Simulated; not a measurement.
Entries from a set of simulations; values are calculated unless marked as measured.

```
How Ru(0001) screens a field
1.0
     2.70000    0.00000    0.00000
     1.35000    2.33827    0.00000
     0.00000    0.00000   35.10720
Ru
9
Direct
  0.00000 0.00000 0.25636
  0.66667 0.66667 0.31727
  0.00000 0.00000 0.37818
  0.66667 0.66667 0.43909
  0.00000 0.00000 0.50000
  0.66667 0.66667 0.56091
  0.00000 0.00000 0.62182
  0.66667 0.66667 0.68273
  0.00000 0.00000 0.74364
# method: plane-wave DFT, PBE, built-in PAW (and 1 further level or step)
# program: unnamed code
# settings of one run: cutoff 420 eV, 24×24×1 k-mesh, Fermi-Dirac occupations, smearing width 0.1 eV, metal Ru, face 0001, 9 layers
# cost: 10 runs, 13 min in all on 4 threads of Arm Neoverse N1, shared host (the runs of this entry)
# notes: The program’s warnings: xc potential rough in thin density. The atoms are held at bulk positions with the tabulated experimental lattice constant.
# work function: 5.07 eV
# image plane, upper face: 1.81 Å
# induced electrons on the upper face over ε₀E: -1.000
# equivalent conductor thickness p/(ε₀AE): 20.7 Å
# inner field over outer field: 3.3e-4
```

[Logs are printed without paths, hosts, clocks, repeated set-up lines and the standing remarks that a program may print on its own settings, such as how far it seeks lower states.]

[Hosts, paths, dates, database ids (printed as entryN), source tags and the programs' standing remarks are cut or masked in the printed files.]

[Maps of the electrostatic potential energy from the program leave out the sawtooth potential of an applied field or a dipole correction, so their vacuum need not be flat; planar profiles and work functions include it.]
